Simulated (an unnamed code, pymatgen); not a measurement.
**Powder pattern of KZr**

Space group P-6m2 (no. 187), a = 3.2322 Å, c = 6.9585 Å.

```csv
site,atom,x,y,z
1e,Zr,2/3,1/3,0
1b,K,0,0,1/2
```

The structure is made up (other elements in a known structure type) and was relaxed with DFT (PBE) in that symmetry; it need not be stable.

Give the powder pattern for neutrons of λ = 2.0775 Å, 2θ from 0° to 80° (lines of intensity 0.1 or more; no thermal factor).

| 2θ (°) | d (Å) | I | hkl |
| --- | --- | --- | --- |
| 17.170 | 6.9585 | 14.8 | 001 |
| 34.742 | 3.4793 | 37.0 | 002 |
| 43.566 | 2.7991 | 24.2 | 100 |
| 47.156 | 2.5969 | 100.0 | 101 |
| 53.209 | 2.3195 | 1.8 | 003 |
| 56.886 | 2.1809 | 31.1 | 102 |
| 71.127 | 1.7860 | 53.3 | 103 |
| 73.326 | 1.7396 | 11.0 | 004 |
| 79.995 | 1.6161 | 29.9 | 110 |

The strongest lines are 101 at 47.16°, 103 at 71.13° and 002 at 34.74°. Calculated with pymatgen: kinematic powder neutron diffraction, constant wavelength, bound coherent scattering lengths of natural elements, Lorentz factor 1/(sin² θ cos θ), nuclear scattering alone.

Intensity goes as |F|² × multiplicity × Lorentz factor, with F = Σ b exp(−B s²) × Σ exp 2πi(hx + ky + lz) over the elements, s = sin θ/λ (b in fm):

| hkl | s (Å⁻¹) | Zr: b·T × phase sum | K: b·T × phase sum | abs F | m | L | I |
| --- | --- | --- | --- | --- | --- | --- | --- |
| 101 | 0.193 | 7.16 × (-0.50-0.87i) | 3.67 × (-1.00) | 9.5 | 12 | 6.8 | 100.0 |
| 102 | 0.229 | 7.16 × (-0.50-0.87i) | 3.67 × (1.00) | 6.2 | 12 | 5.0 | 31.1 |
| 002 | 0.144 | 7.16 × (1.00) | 3.67 × (1.00) | 10.8 | 2 | 11.8 | 37.0 |

For 101, |F| is 88 % of what all atoms in phase would give; for 102 it is 57 %.

What the underlying runs cost (KZr), all on 4 threads of Arm Neoverse V2, shared host:

| program | run | level | atoms | k-mesh | cutoff | wall time |
| --- | --- | --- | --- | --- | --- | --- |
| pymatgen | neutron powder pattern | – | – | – | – | 1.2 s |
| unnamed code | cell relaxation | PBE | 2 | 8×8×4 | 420 eV | 6.6 s |

[Logs are printed without paths, hosts, clocks, repeated set-up lines and the standing remarks that a program may print on its own settings, such as how far it seeks lower states.]

[A formula made up here can match a known compound.]
